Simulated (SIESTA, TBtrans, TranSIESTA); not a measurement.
# Green-function transport: Ir chain with one bond drawn out by 0.3 Å, first of a series, part 6 of 6

Aim: the trend of the conductance over a series that starts from Ir chain with one bond drawn out by 0.3 Å. The current runs along the third cell vector; the first and last atoms are layers of the leads.

SIESTA 5.4.2, TranSIESTA 5.4.2 and TBtrans 5.4.2; LDA, numerical atomic orbitals (SZP), PseudoDojo norm-conserving files converted to PSML; Green functions with half-infinite leads (the session's first sound run).

So far, conductance (G₀): step 4 (T(E) at 0 V, case stretch 0.3 Å) 5.35; step 11 (another cell, case stretch 1.2 Å) 0.885; step 14 (another cell, case stretch 1.8 Å) 0.318; step 17 (another cell, case stretch 2.5 Å) 0.0569; step 20 (another cell, case stretch 3.2 Å) 0.00139.

### Step 22. Self-consistent junction under bias, case stretch 3.2 Å, bias 0.5 V

This step: LDA, numerical atomic orbitals (SZP), PseudoDojo norm-conserving files converted to PSML; open system by non-equilibrium Green functions (TranSIESTA 5.4.2).

At this level the bias starts from its own zero-bias density: 0.5 V.

Input file DEV.fdf:

```
SystemLabel DEV
NumberOfAtoms 12
NumberOfSpecies 1
%block ChemicalSpeciesLabel
  1 77 Ir
%endblock ChemicalSpeciesLabel
LatticeConstant 1.0 Ang
%block LatticeVectors
  9.000000 0.000000 0.000000
  0.000000 9.000000 0.000000
  0.000000 0.000000 30.800000
%endblock LatticeVectors
AtomicCoordinatesFormat Ang
%block AtomicCoordinatesAndAtomicSpecies
  4.500000 4.500000 1.150000 1
  4.500000 4.500000 3.450000 1
  4.500000 4.500000 5.750000 1
  4.500000 4.500000 8.050000 1
  4.500000 4.500000 10.350000 1
  4.500000 4.500000 12.650000 1
  4.500000 4.500000 18.150000 1
  4.500000 4.500000 20.450000 1
  4.500000 4.500000 22.750000 1
  4.500000 4.500000 25.050000 1
  4.500000 4.500000 27.350000 1
  4.500000 4.500000 29.650000 1
%endblock AtomicCoordinatesAndAtomicSpecies
XC.Functional LDA
XC.Authors PW92
PAO.BasisSize SZP
PAO.EnergyShift 0.01 Ry
PAO.SplitNorm 0.15
Mesh.Cutoff 300 Ry
ElectronicTemperature 300 K
Spin non-polarized
MaxSCFIterations 120
SCF.MustConverge true
SCF.DM.Tolerance 0.002
SCF.H.Tolerance 0.03 eV
TS.SCF.DM.Tolerance 0.0001
TS.SCF.H.Tolerance 3.675e-04 Ry
SCF.Mixer.Method Pulay
SCF.Mixer.Weight 0.1
SCF.Mixer.History 4
WriteMullikenPop 1
%block kgrid.MonkhorstPack
  1 0 0 0.0
  0 1 0 0.0
  0 0 5 0.0
%endblock kgrid.MonkhorstPack
%block TS.Elecs
  Left
  Right
%endblock TS.Elecs
%block TS.Elec.Left
  HS ELEC.TSHS
  DM-init bulk
  chemical-potential Left
  semi-inf-direction -A3
  electrode-position 1
  bulk true
  Eta 0.0001 eV
  Out-of-core true
  tbt.Out-of-core false
%endblock TS.Elec.Left
%block TS.Elec.Right
  HS ELEC.TSHS
  DM-init bulk
  chemical-potential Right
  semi-inf-direction +A3
  electrode-position end -1
  bulk true
  Eta 0.0001 eV
  Out-of-core true
  tbt.Out-of-core false
%endblock TS.Elec.Right
%block TS.ChemPots
  Left
  Right
%endblock TS.ChemPots
%block TS.ChemPot.Left
  mu V/2
  contour.eq
    begin
      C-Left
      T-Left
    end
%endblock TS.ChemPot.Left
%block TS.Contour.C-Left
  part circle
  from -120.0 eV + V/2 to -10 kT + V/2
  points 40
  method g-legendre
%endblock TS.Contour.C-Left
%block TS.Contour.T-Left
  part tail
  from prev to inf
  points 10
  method g-fermi
%endblock TS.Contour.T-Left
%block TS.ChemPot.Right
  mu -V/2
  contour.eq
    begin
      C-Right
      T-Right
    end
%endblock TS.ChemPot.Right
%block TS.Contour.C-Right
  part circle
  from -120.0 eV - V/2 to -10 kT - V/2
  points 40
  method g-legendre
%endblock TS.Contour.C-Right
%block TS.Contour.T-Right
  part tail
  from prev to inf
  points 10
  method g-fermi
%endblock TS.Contour.T-Right
TS.Elecs.Neglect.Principal true
TS.Contours.Eq.Pole 2.5 eV
%block TS.Contours.nEq
  neq
%endblock TS.Contours.nEq
%block TS.Contour.nEq.neq
  part line
  from -|V|/2 - 5 kT to |V|/2 + 5 kT
  delta 0.02 eV
  method mid-rule
%endblock TS.Contour.nEq.neq
SaveElectrostaticPotential true
DM.UseSaveDM true
SolutionMethod transiesta
TS.Voltage 0.5 eV
TS.SCF.dQ.Converge false
TS.Contours.nEq.Eta 0.005 eV
```

The run is started by

```sh
$ OMP_NUM_THREADS=1 mpirun -n 4 siesta DEV.fdf > s5.scf0.5.out
```

Output:

```text
[...]
initatomlists: Number of atoms, orbitals, and projectors:     12   156   384
siesta: k-grid: Number of k-points = 3
ts: Voltage                                         =    0.5000 Volts
Attempting to read DM, EDM from TSDE file... Succeeded...
InitMesh: MESH = 96 x 96 x 324 = 2985984
[...]
iscf     Eharris(eV)        E_KS(eV)     FreeEng(eV)     dDmax    Ef(eV) dHmax(eV)
[...]
ts-scf:   27   -45936.942174   -45936.939798   -45936.939798  0.000091 -2.111953  0.005974
ts-q:    67.334    67.510     0.534    67.510     0.538 -0.830E-01
[...]
ts-q:    67.335    67.510     0.534    67.510     0.538 -0.828E-01
ts-scf:   30   -45936.941192   -45936.940846   -45936.940846  0.000063 -2.111953  0.000914
[...]
SCF Convergence by DM+H criterion
max |DM_out - DM_in|         :     0.0000630009
max |H_out - H_in|      (eV) :     0.0009139367
     Q(TS) - Q(dev)          :    -0.0828136973
SCF cycle converged after 30 iterations
Total charge                  [Q]  :    203.91719
Excess charge                [dQ]  : -8.28137E-02
siesta:         Total =  -37411.107624
siesta:         Fermi =      -2.111953
dhscf: Vacuum level (max, mean) =    0.280658   -0.434402 eV
Job completed
```

Wall time 9.5 s (4 MPI ranks of Arm Neoverse V2, shared host); peak memory 0.89 GiB.

The open region is not held to a fixed charge; it ends 0.083 electron under neutrality, which can shift levels.

### Step 23. Transmission and current under bias, case stretch 3.2 Å, bias 0.5 V

This step: LDA, numerical atomic orbitals (SZP), PseudoDojo norm-conserving files converted to PSML; open system by non-equilibrium Green functions (TBtrans 5.4.2).

Input file TBT.fdf:

```
TS.Voltage 0.5 eV
%block TBT.k
  1 0 0 0.0
  0 1 0 0.0
  0 0 1 0.0
%endblock TBT.k
%block TBT.Contour.line
  from -2.0125 eV to 2.0125 eV
  delta 0.025 eV
  method mid-rule
%endblock TBT.Contour.line
TBT.T.Bulk true
TBT.DOS.Gf true
TBT.T.Eig 3
TBT.Elecs.Eta 0.0001 eV
TBT.DOS.A true
TBT.Current.Orb true
%include DEV.fdf
```

The run is started by

```sh
$ OMP_NUM_THREADS=1 mpirun -n 4 tbtrans TBT.fdf > s5.tbt0.5.out
```

Output:

```text
[set-up: chosen lines alone; mixer, timer, moment and ruler lines and repeats of a warning are left out throughout]
                           *  WELCOME TO TBtrans  *
reinit: Reading from file TBT.fdf
reinit: System Label: DEV
tbt: Number of transport k-points = 1
tbt: Electronic temperature (reference)             =  300.0000 K
tbt: Voltage                                        =    0.5000 Volts
tbt:           >> Electrodes <<
tbt: >> Left
tbt:   Chemical shift                               =    0.250000 eV
tbt:   Electronic temperature                       =  300.000000 K
[...]
tbt:   Chemical shift                               =   -0.250000 eV
tbt:   Electronic temperature                       =  300.000000 K
tbt:   Electrode self-energy imaginary Eta          =  0.1000E-03 eV
ts:              >> TBtrans contour <<
 Left principal cell is perfect!
 Right principal cell is perfect!
Region (4): [A]-device
  [ 5 -- 8 ]
  [ 1 -- 4 ]
  [ 5 -- 6 ]
  [ 9 -- 12 ]
  [ 7 -- 8 ]
Region (4): [TRI] device region
tbt: [memory] sum of electrode and sparse: 442.711 kB
tbt: Estimated file size of DEV.TBT.nc: 1.040 MB
[...]
Currents (ensure entire Fermi function window):
Left -> Right, V [V] / I [A]: 0.500000     V / 0.211124E-07 A
Left -> Right, V [V] / P [W]: 0.500000     V / -.461711E-08 W
```

The job ended after 1.2 s (4 MPI ranks; peak memory 0.22 GiB).

The current is 42.2 nA for both spins, so I/V is 0.00109 G0. TBtrans prints one spin, half of that.

### Step 24. The series

This step: conductance over a series of junctions (SIESTA post-processed).

The members are gathered to read the trend.

Conductance against stretch:

```
stretch (Å)  conductance (G0 = 2e²/h, a cell)
       0.30                              5.35
       0.70                              2.54
       1.20                             0.885
       1.80                             0.318
       2.50                            0.0569
       3.20                           0.00139
```

Thermopower against stretch:

```
stretch (Å)  thermopower (μV/K)
       0.30                19.1
       0.70                11.1
       1.20                17.6
       1.80                42.3
       2.50                55.8
       3.20                62.2
```

### Step 25. Summary of results

- conductance, stretch 0.3 Å: 5.35 G₀
- conductance, stretch 3.2 Å: 0.00139 G₀

What this shows: The conductance goes from 5.35 to 0.00139 G0 as the stretch goes from 0.3 to 3.2 Å, falling at every step. In the case stretch 0.3 Å the junction passes 82 % of what the lead's channels allow (their thermal mean is 6.52). A band edge or a sharp feature lies within a few thermal energies of the Fermi level, so the conductance differs from T(E_F), and it and the thermopower move with small shifts of the levels. Under bias the potential overshoots the leads' levels inside the junction. The geometry stands as built, unrelaxed; at zero bias the first case bears forces up to 1.5 eV/Å on atoms away from the electrode layers. No spin polarisation was allowed, although thin structures of Ir can carry moments. The gap nears the reach of the confined orbitals, which cut the vacuum tails short, so tunnelling comes out too weak there. The leads are evenly spaced chains of single atoms, an idealisation: real ones can dimerise or buckle, and some carry moments. Spin-orbit coupling is left out. Of the session's 36 records, 14 are not shown: repeated electrode runs and relaxations, cycles of the same form as earlier ones, some side tests of settings, or summaries that rest on unsound runs.

[Logs are printed without paths, hosts, clocks, repeated set-up lines and the standing remarks that a program may print on its own settings, such as how far it seeks lower states.]

[Hosts, paths, dates, database ids (printed as entryN), source tags and the programs' standing remarks are cut or masked in the printed files.]

[The hand estimate by Mott's formula is printed only where it lies within 25 % of the full integral.]
